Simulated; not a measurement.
# linear Rb chain: one bond drawn out

How fast does the current decay across a gap in a linear Rb chain?

Main program and level: unnamed code; DFT PBE, plane waves, PAW; relaxation of a chain's period, in the first sound run; inputs show where later runs differ.

**1. Set-up**

The cell holds 1 atom: 1 Rb. Its edges and angles: a = 12.000 Å, b = 12.000 Å, c = 4.092 Å, α = 90.0°, β = 90.0°, γ = 90.0°. Vacuum lies along a and b. The structure's axis is c.

Structure file:

```cif
data_structure
_symmetry_space_group_name_H-M 'P 1'
_symmetry_Int_Tables_number 1
_cell_length_a 12.0000
_cell_length_b 12.0000
_cell_length_c 4.0920
_cell_angle_alpha 90.000
_cell_angle_beta 90.000
_cell_angle_gamma 90.000
_cell_volume 589.25
loop_
_atom_site_label
_atom_site_type_symbol
_atom_site_fract_x
_atom_site_fract_y
_atom_site_fract_z
_atom_site_occupancy
Rb1 Rb 0.50000 0.50000 0.00000 1
```

**2. Relaxation of atoms and period**

Band widths follow the bond lengths, so the chain is relaxed first. The atoms and the third cell vector are free; the box across stays fixed as vacuum. Moments are seeded so that a magnetic state can form if it lies lower. A Fermi-Dirac smearing is set since the result may be a metal. The pressure printed is a third of the stress's trace over the whole box, vacuum included; only the stress along the axis is relaxed.

input.yaml reads:

```yaml
crystal:
  lattice:
    - [12.0, 0.0, 0.0]
    - [0.0, 12.0, 0.0]
    - [0.0, 0.0, 4.092]
  atoms:
    - { symbol: Rb, position: [0.5, 0.5, 0.0], spin: 0.5 }
magnetization:
  spin_polarized: true
kpoints:
  mp_grid: { grid: [1, 1, 20] }
scf:
  occupations: { method: fermi_dirac, width: 0.05 }
hamiltonian:
  xc: pbe
relax:
  cell: { fix: [a, b, alpha, beta, gamma] }
  max_steps: 60
```

Started as:

```console
$ dft run input.yaml --threads 8 --pin off --max-ram 16384MiB --backend cpu --events-out ev --progress --plain --runs-dir out
```

Numbers of over 12 decimals in the logs are rounded to 6 here.

Log:

```text
Engine: dft, aarch64-unknown-linux-gnu
Pseudopotentials: kind: paw
Pseudopotential: Rb, paw, valence charge 9, recommended cutoff 420 eV (normal), Rb.paw
Functional definition: PBE
  parameter kappa = 0.804
  parameter beta = 0.066725
  exchange = pbe_x(kappa = kappa, mu = beta*pi^2/3)
  correlation = pbe_c(beta = beta)
Crystal: 1 atoms, lattice volume = 589.248 Å³
Basis set: ecut = 420 eV, 11477 PW (Γ), exchange–correlation on 162×162×60 points (8 copies of the dense FFT grid, shifted against one another)
Bands: 9, of which v1, the nominal top of the filled ones, is band 5 counted from 1 (4 counted from 0)
Symmetry: 16 space group operations
Space group: P4/mmm (ITA 123), of the structure as read, at distance tolerance 8.4e-5 Å
Magnetic group: BNS 123.339 (UNI 999), of the structure as read, at distance tolerance 8.4e-5 Å
k-points: 11 of 20
Non-local potential: Rb, projectors of the file, l = 0: 3, l = 1: 2, l = 2: 2
PAW form: soft (Blöchl's): semilocal exchange-correlation on the pseudo side does not see the compensation charge
PAW one-centre angular grid: Rb, 110 points (default); XC on 64 Gauss nodes
Initial density: superposition of atomic densities (neutral atoms: chi_scale 0, normalization atom)
Starting moments: Σ|m| = 0.5 μB on 1 of 1 site
Initial wavefunctions: pseudopotential atomic-orbital guess
Functional: x = pbe(κ = 0.804, μ = 0.219515), c = pbe(β = 0.066725)
iter 1 solved again at ethr=2.99e-4 eV; its pass at ethr=3.10e-3 eV (dr2=2.69e-2 eV) is discarded
SCF iter   1: F=—  HF=-3266.860723 eV  |F-HF|=—  |Δ(HF+E_count)|=         —  Δρ=3.75e-3 (↑3.75e-3 ↓3.02e-3)  dr2=3.14e-2  dr2_m=6.02e-2  M=0.039 μB ∫|m|=0.042 μB  β_m=0.30  ethr=2.99e-4  ⟨swp⟩=1.1  Hψ=2115  notcnv=0
eigensolver tolerance schedule calibrated: the retry pair's looser diagonalisation under-reported the residual by θ = 0.14 (0.14/decade); ethr = c·dr2/N_el runs at the constant in force after the calibration composes with the one it found (an armed cap, an earlier calibration), c = 5.0e-2
preconditioner: auto → LDOS  [metal: Δε(μ)=0.079 eV  Ē_g=2.337 eV  σ=0.050 eV  W_gap=0.38  n_scr=20 (ndim 8)  ℏωp=1.5 eV  f_vac=0.660  D(μ)=0.90/eV (n_scr^D=4)]
spin=Collinear: LDOS preconditioning applied to the charge; magnetization (m = ρ↑ − ρ↓) channel mixes plain (no charge-response kernel on spin).
SCF iter   2: F=—  HF=-3266.884408 eV  |F-HF|=—  |Δ(HF+E_count)|=   2.37e-2  Δρ=2.63e-3 (↑2.63e-3 ↓2.19e-3)  dr2=1.90e-2  dr2_m=3.03e-2  M=0.031 μB ∫|m|=0.034 μB  β_m=0.30  ethr=1.74e-4  ⟨swp⟩=3.2  Hψ=346  notcnv=0
SCF iter   3: F=—  HF=-3266.899061 eV  |F-HF|=—  |Δ(HF+E_count)|=   1.47e-2  Δρ=1.89e-3 (↑1.51e-3 ↓1.89e-3)  dr2=3.39e-3  dr2_m=1.53e-2  M=0.025 μB ∫|m|=0.026 μB  β_m=0.30  ethr=1.05e-4  ⟨swp⟩=3.3  Hψ=444  notcnv=0
SCF iter   4: F=—  HF=-3266.904549 eV  |F-HF|=—  |Δ(HF+E_count)|=   5.49e-3  Δρ=1.26e-3 (↑1.15e-3 ↓1.26e-3)  dr2=9.80e-4  dr2_m=7.75e-3  M=0.020 μB ∫|m|=0.021 μB  β_m=0.30  ethr=1.88e-5  ⟨swp⟩=2.7  Hψ=366  notcnv=0
SCF iter   5: F=—  HF=-3266.907466 eV  |F-HF|=—  |Δ(HF+E_count)|=   2.92e-3  Δρ=8.56e-4 (↑8.51e-4 ↓8.56e-4)  dr2=1.17e-4  dr2_m=3.92e-3  M=0.016 μB ∫|m|=0.017 μB  β_m=0.30  ethr=5.44e-6  ⟨swp⟩=2.5  Hψ=375  notcnv=0
SCF iter   6: F=—  HF=-3266.908892 eV  |F-HF|=—  |Δ(HF+E_count)|=   1.43e-3  Δρ=6.07e-4 (↑6.07e-4 ↓6.06e-4)  dr2=3.05e-6  dr2_m=1.99e-3  M=0.013 μB ∫|m|=0.013 μB  β_m=0.30  ethr=6.47e-7  ⟨swp⟩=2.2  Hψ=370  notcnv=0
SCF iter   7: F=—  HF=-3266.909577 eV  |F-HF|=—  |Δ(HF+E_count)|=   6.84e-4  Δρ=4.32e-4 (↑4.32e-4 ↓4.32e-4)  dr2=1.38e-6  dr2_m=1.01e-3  M=0.010 μB ∫|m|=0.011 μB  β_m=0.30  ethr=1.69e-8  ⟨swp⟩=2.5  Hψ=337  notcnv=0
SCF iter   8: F=—  HF=-3266.909927 eV  |F-HF|=—  |Δ(HF+E_count)|=   3.50e-4  Δρ=3.08e-4 (↑3.08e-4 ↓3.08e-4)  dr2=3.40e-8  dr2_m=5.14e-4  M=0.008 μB ∫|m|=0.009 μB  β_m=0.30  ethr=7.64e-9  ⟨swp⟩=3.0  Hψ=369  notcnv=0
Mixer restart at iter 8: flushing history
spin-set hold released at iteration 8 (site moments contracting): the magnetisation degrees of freedom join the quasi-Newton model from the next iteration; the mixer history was flushed
SCF iter   9: F=—  HF=-3266.910105 eV  |F-HF|=—  |Δ(HF+E_count)|=   1.79e-4  Δρ=2.20e-4 (↑2.20e-4 ↓2.20e-4)  dr2=2.05e-8  dr2_m=2.62e-4  M=0.007 μB ∫|m|=0.007 μB  β_m=0.65  ethr=1.89e-10  ⟨swp⟩=3.0  Hψ=400  notcnv=0
SCF iter  10: F=—  HF=-3266.910301 eV  |F-HF|=—  |Δ(HF+E_count)|=   1.95e-4  Δρ=5.67e-6 (↑5.60e-6 ↓5.67e-6)  dr2=1.44e-9  dr2_m=1.71e-7  M=0.002 μB ∫|m|=0.002 μB  β_m=0.82  ethr=1.14e-10  ⟨swp⟩=4.1  Hψ=502  notcnv=0
SCF iter  11: F=—  HF=-3266.910340 eV  |F-HF|=—  |Δ(HF+E_count)|=   3.93e-5  Δρ=2.95e-6 (↑2.95e-6 ↓2.76e-6)  dr2=5.92e-9  dr2_m=4.40e-8  M=0.001 μB ∫|m|=0.001 μB  β_m=0.91  ethr=8.00e-12  ⟨swp⟩=4.9  Hψ=597  notcnv=0
SCF iter  12: F=—  HF=-3266.910341 eV  |F-HF|=—  |Δ(HF+E_count)|=   8.73e-7  Δρ=5.66e-7 (↑5.09e-7 ↓5.66e-7)  dr2=6.84e-10  dr2_m=1.54e-9  M=0.000 μB ∫|m|=0.000 μB  β_m=0.94  ethr=8.00e-12  ⟨swp⟩=4.5  Hψ=578  notcnv=0
SCF iter  13: F=—  HF=-3266.910341 eV  |F-HF|=—  |Δ(HF+E_count)|=   2.73e-8  Δρ=1.34e-7 (↑1.11e-7 ↓1.34e-7)  dr2=9.50e-11  dr2_m=8.04e-11  M=0.000 μB ∫|m|=0.000 μB  β_m=0.97  ethr=3.79e-12  ⟨swp⟩=3.5  Hψ=448  notcnv=0
SCF iter  14: F=-3266.910341 eV  HF=-3266.910341 eV  |F-HF|=8.19e-12  |Δ(HF+E_count)|=   1.36e-9  Δρ=1.42e-8 (↑1.42e-8 ↓1.07e-8)  dr2=1.40e-12  dr2_m=6.80e-13  M=-0.000 μB ∫|m|=0.000 μB  ethr=1.00e-12  ⟨swp⟩=2.5  Hψ=398  notcnv=0
WARN: the starting moments were not kept: the SCF closed with an absolute magnetisation of 2.6e-6 μB, where they sum to 0.5 μB in size (1 site). That is at most 0.1 of that sum. Measured as dr2_m measures the in/out step, that magnetisation stands 2.1e-13 eV from none, at or under the dr2_threshold of 1.0e-7 eV: it is no larger than a step whose dr2_m would equal this threshold. The system may hold no moment; this SC [...]
SCF 1 converged in 14 iterations: F = -3266.910341 eV  dr2 = 1.40e-12
  greatest PAW one-centre occupation: 0.976 electrons in one spin orbital (limit 2), on the Rb atom at site 0 (counted from 0), in its partial waves of l = 0
relax step   1: F+E_penalty+E_count = -3266.91034088 eV  Δ(F+E_penalty+E_count) = +0.000e0 eV  max|allowed force component| = 0.000e0 eV/Å  Δτ_max = 0.0000 Å  P = +0.057 GPa  Ω = 589.248 Å³  fix = [a, b, alpha, beta, gamma]  reactions: a -0.013, b -0.013 GPa  (14 SCF iters, dr2 threshold 1.00e-7 eV, accepted)
Crystal: 1 atoms, lattice volume = 592.512 Å³
Basis set: ecut = 420 eV, 11557 PW (Γ), exchange–correlation on 162×162×60 points (8 copies of the dense FFT grid, shifted against one another)
[...]
iter 6 did not close the SCF: its close was put off for a magnetic moment that had not settled (scf_convergence_deferred on its scf_iter line)
SCF iter   6: F=-3266.937260 eV  HF=-3266.937260 eV  |F-HF|=1.16e-9  |Δ(HF+E_count)|=   1.92e-8  Δρ=2.15e-7 (↑2.15e-7 ↓1.49e-7)  dr2=1.02e-9  dr2_m=1.01e-10  M=-0.000 μB ∫|m|=0.000 μB  β_m=0.98  ethr=5.14e-10  ⟨swp⟩=2.3  Hψ=678  notcnv=0
SCF iter   7: F=-3266.937260 eV  HF=-3266.937260 eV  |F-HF|=5.64e-11  |Δ(HF+E_count)|=   1.54e-9  Δρ=2.82e-8 (↑2.01e-8 ↓2.82e-8)  dr2=2.06e-11  dr2_m=5.70e-13  M=-0.000 μB ∫|m|=0.000 μB  ethr=1.13e-11  ⟨swp⟩=1.0  Hψ=579  notcnv=0
the starting moments were not kept: the SCF closed with an absolute magnetisation of 2.2e-6 μB, where they sum to 0.5 μB in size (1 site). That is at most 0.1 of that sum. Measured as dr2_m measures the in/out step, that magnetisation stands 1.5e-13 eV from none, at or under the dr2_threshold of 8.3e-8 eV: it is no larger than a step whose dr2_m would equal this threshold.
SCF 3 converged in 7 iterations: F = -3266.937260 eV  dr2 = 2.06e-11
  greatest PAW one-centre occupation: 0.975 electrons in one spin orbital (limit 2), on the Rb atom at site 0 (counted from 0), in its partial waves of l = 0
relax step   3: F+E_penalty+E_count = -3266.93725986 eV  Δ(F+E_penalty+E_count) = -2.307e-2 eV  max|allowed force component| = 0.000e0 eV/Å  Δτ_max = 0.0000 Å  P = +0.018 GPa  Ω = 621.238 Å³  energy of the carried Pulay correction = -5.492e-6 eV  fix = [a, b, alpha, beta, gamma]  reactions: a -0.012, b -0.012 GPa  (7 SCF iters, dr2 threshold 8.31e-8 eV, accepted)
[...]
relax step   4: F+E_penalty+E_count = -3266.94403028 eV  Δ(F+E_penalty+E_count) = -6.770e-3 eV  max|allowed force component| = 0.000e0 eV/Å  Δτ_max = 0.0000 Å  P = -0.002 GPa  Ω = 643.750 Å³  energy of the carried Pulay correction = -9.225e-6 eV  fix = [a, b, alpha, beta, gamma]  reactions: a -0.012, b -0.012 GPa  (6 SCF iters, dr2 threshold 1.60e-8 eV, accepted)
[...]
relax step   5: F+E_penalty+E_count = -3266.94448606 eV  Δ(F+E_penalty+E_count) = -4.558e-4 eV  max|allowed force component| = 0.000e0 eV/Å  Δτ_max = 0.0000 Å  P = -0.007 GPa  Ω = 650.630 Å³  energy of the carried Pulay correction = -1.034e-5 eV  fix = [a, b, alpha, beta, gamma]  reactions: a -0.012, b -0.012 GPa  (7 SCF iters, accepted)
Basis set: ecut = 420 eV, 12767 PW (Γ), exchange–correlation on 162×162×64 points (8 copies of the dense FFT grid, shifted against one another)
Initial wavefunctions: pseudopotential atomic-orbital guess (no wavefunctions were taken with the density)
iter 1 solved again at ethr=1.24e-5 eV; its pass at ethr=3.10e-3 eV (dr2=1.12e-3 eV) is discarded
SCF iter   1: F=—  HF=-3266.944445 eV  |F-HF|=—  |Δ(HF+E_count)|=         —  Δρ=4.96e-6 (↑4.96e-6 ↓4.96e-6)  dr2=1.33e-7  dr2_m=1.35e-14  M=-0.000 μB ∫|m|=0.000 μB  β_m=0.30  ethr=1.24e-5  ⟨swp⟩=2.5  Hψ=2260  notcnv=0
eigensolver tolerance schedule: the retry pair's looser diagonalisation over-reported the residual by 8432.21 of it (diagonalisation noise at an unbounded share of the residual, at the tolerance the schedule requests for it); recorded, not acted on — ethr = c·dr2/N_el stays at c = 1.0e-1
preconditioner: auto → Resta (q_TF=auto, 1.337 Å⁻¹)  ε∞=1.5  [insulator: Δε(μ)=0.248 eV  Ē_g=2.160 eV  σ=0.050 eV  W_gap=0.50  n_scr=20 (ndim 8)  ℏωp=1.5 eV  f_vac=0.683  D(μ)=1.09/eV (n_scr^D=4)  ε∞_Penn≈1.5  vacuum switching on, ρ_ref=3.4e-4 e/Å³]
spin=Collinear: Resta preconditioning applied to the charge; magnetization (m = ρ↑ − ρ↓) channel mixes plain (no charge-response kernel on spin).
SCF iter   2: F=—  HF=-3266.944511 eV  |F-HF|=—  |Δ(HF+E_count)|=   6.63e-5  Δρ=2.43e-6 (↑2.43e-6 ↓2.43e-6)  dr2=1.40e-8  dr2_m=1.51e-14  M=-0.000 μB ∫|m|=0.000 μB  β_m=0.34  ethr=1.48e-9  ⟨swp⟩=3.0  Hψ=400  notcnv=0
SCF iter   3: F=—  HF=-3266.944512 eV  |F-HF|=—  |Δ(HF+E_count)|=   9.92e-7  Δρ=1.55e-6 (↑1.55e-6 ↓1.55e-6)  dr2=5.68e-9  dr2_m=7.62e-15  M=-0.000 μB ∫|m|=0.000 μB  β_m=0.62  ethr=1.56e-10  ⟨swp⟩=2.6  Hψ=249  notcnv=0
SCF iter   4: F=—  HF=-3266.944513 eV  |F-HF|=—  |Δ(HF+E_count)|=   6.16e-7  Δρ=5.56e-8 (↑5.55e-8 ↓5.56e-8)  dr2=8.77e-11  dr2_m=2.08e-15  M=0.000 μB ∫|m|=0.000 μB  β_m=0.73  ethr=6.31e-11  ⟨swp⟩=3.0  Hψ=314  notcnv=0
SCF iter   5: F=-3266.944513 eV  HF=-3266.944513 eV  |F-HF|=3.18e-10  |Δ(HF+E_count)|=   2.10e-7  Δρ=2.14e-8 (↑2.14e-8 ↓2.13e-8)  dr2=5.71e-12  dr2_m=2.71e-16  M=0.000 μB ∫|m|=0.000 μB  ethr=1.00e-12  ⟨swp⟩=7.8  Hψ=932  notcnv=0
the starting moments were not kept: the SCF closed with an absolute magnetisation of 1.2e-7 μB, where they sum to 0.5 μB in size (1 site). That is at most 0.1 of that sum. Measured as dr2_m measures the in/out step, that magnetisation stands 1.1e-15 eV from none, at or under the dr2_threshold of 1.0e-11 eV: it is no larger than a step whose dr2_m would equal this threshold.
SCF 6 converged in 5 iterations: F = -3266.944513 eV  dr2 = 5.71e-12
relax step   6: F+E_penalty+E_count = -3266.94451326 eV  Δ(F+E_penalty+E_count) = -2.719e-5 eV  max|allowed force component| = 0.000e0 eV/Å  Δτ_max = 0.0000 Å  P = -0.007 GPa  Ω = 650.630 Å³  fix = [a, b, alpha, beta, gamma]  reactions: a -0.012, b -0.012 GPa  stress off target by 2.81e-3 GPa on what of the cell is left free  SCF on the basis re-selected at this cell (its energy is not comparable with the rows above)  (5 SCF iters)
basis re-selected at this cell: Δ(F+E_penalty+E_count) = -2.719e-5 eV, ΔP = +0.000 GPa vs the last step (what re-selecting the basis moved, of the pressure what is left beyond the Pulay correction that the steps carried, after the strain that the cell walked since its last selection, with what the two solves' SCF thresholds leave and, on support functions, any second-order correction that the steps lacked; it is no measure of the basis error at this ecutwfc). The dense FFT grid was sized anew with the basis: this SCF ran on 81×81×32 points, the steps before it on 81×81×30, so part of this shift can come from that change (see relax.cell in the input reference). [rest of the remark cut]
SCF converged after 5 iterations
Magnetization: 0.0000 μB (4.5000 up, 4.5000 down)
Absolute magnetization: 0.0000 μB (∫|ρ↑−ρ↓|, with the PAW one-centre terms)
Spin contamination: 0.0000 ħ² per cell (⟨S²⟩ above its minimum at these occupations)
Per-site moments (μB) at R_I (Å): [(2.0588939126343456e-9, 1.863784)]
Free energy (F): -3266.944513 eV
Harris-Foulkes:  -3266.944513 eV  (|F-HF|=3.18e-10)
Internal energy: -3266.936370 eV  (E = F + TS)
E sigma→0 (E₀):  -3266.940442 eV
Entropy (-TS):   -0.008143 eV (-8.143 meV/atom)
Fermi energy:    -1.695148 eV
--- Per-component energies (eV) ---
  E_band       = -154.450384
  E_kinetic    = 190.033448
  E_local      = -1189.019117  (includes V_loc(G=0)·N_el)
  E_nonlocal   = 173.764879
  E_hartree    = 421.031263
  E_xc         = -128.621585
  E_vxc        = -134.314281  (∫ρ·V_xc dr)
  E_paw        = -2618.040796  (= ΣΔE_a)
  E_vpaw       = -36.977860  (= ΣTr[D̂ρ^β])
  E_aug_tail   = -0.000001  (compensation charges beyond the density's cutoff)
  E_ewald      = -116.084461
  E_smearing   = -0.008143  (= −TS)
  E_closure    = -0.000000  (closes the sum)
  Σ components = -3266.944513   (vs F -3266.944513, Δ=0.00e0)
--- Forces (eV/Å), atoms counted from 1 ---
  atom   1  Rb     0.00000000     0.00000000     0.00000000
  max |Σ_I F_I| component: 9.86e-32 eV/Å
--- Stress (GPa, compression-positive) ---
       -0.012232       0.000000       0.000000
        0.000000      -0.012232       0.000000
        0.000000       0.000000       0.002807
  P = ⅓ Tr σ = -0.0072 GPa (-0.072 kbar)
--- Relaxed structure (5 steps of the walk, 5 accepted, 1 SCFs on fresh bases) ---
  F+E_penalty+E_count = -3266.94451326 eV   max|allowed force component| = 0.000e0 eV/Å   (the final SCF, on the basis selected at the relaxed cell)
  cell:  # Å, volume = 650.6300 Å³
    - [12.0, 0.0, 0.0]
    - [0.0, 12.0, 0.0]
    - [0.0, 0.0, 4.518264]
  atoms:
    - { symbol: Rb, position: [0.5, 0.5, 0.0] }
```

Run time: 7.6 s. Hardware: 8 threads of Arm Neoverse V2, shared host; peak memory 0.85 GiB; 50 s of CPU time.

The steps of the relaxation:

```csv
step,energy less that of the first step (eV),largest force component (eV/Å),pressure (GPa),volume (Å³)
1,0.0000,0.0000,0.06,589.25
2,-0.0039,0.0000,0.05,592.51
3,-0.0269,0.0000,0.02,621.24
4,-0.0337,0.0000,0.00,643.75
5,-0.0341,0.0000,-0.01,650.63
6*,-0.0342,0.0000,-0.01,650.63
```

Relaxation steps marked * repeat the geometry before them on a plane-wave basis chosen anew for their cell, so energy and pressure can jump there.

```csv
cell as run,before,after,change
c (Å),4.092,4.518,+10.4 %
```

Final coordinates:

```cif
data_structure
_symmetry_space_group_name_H-M 'P 1'
_symmetry_Int_Tables_number 1
_cell_length_a 12.0000
_cell_length_b 12.0000
_cell_length_c 4.5183
_cell_angle_alpha 90.000
_cell_angle_beta 90.000
_cell_angle_gamma 90.000
_cell_volume 650.63
loop_
_atom_site_label
_atom_site_type_symbol
_atom_site_fract_x
_atom_site_fract_y
_atom_site_fract_z
_atom_site_occupancy
Rb1 Rb 0.50000 0.50000 0.00000 1
```

Numbers from this step:

* energy at zero smearing: -3266.9404 eV
* cell length along the wire: 4.518 Å

The cell's length comes to 4.518 Å with no moment.

(Part 1 of 4 ends here.)

[Logs are printed without paths, hosts, clocks, repeated set-up lines and the standing remarks that a program may print on its own settings, such as how far it seeks lower states.]

[Hosts, paths, dates, database ids (printed as entryN), source tags and the programs' standing remarks are cut or masked in the printed files.]
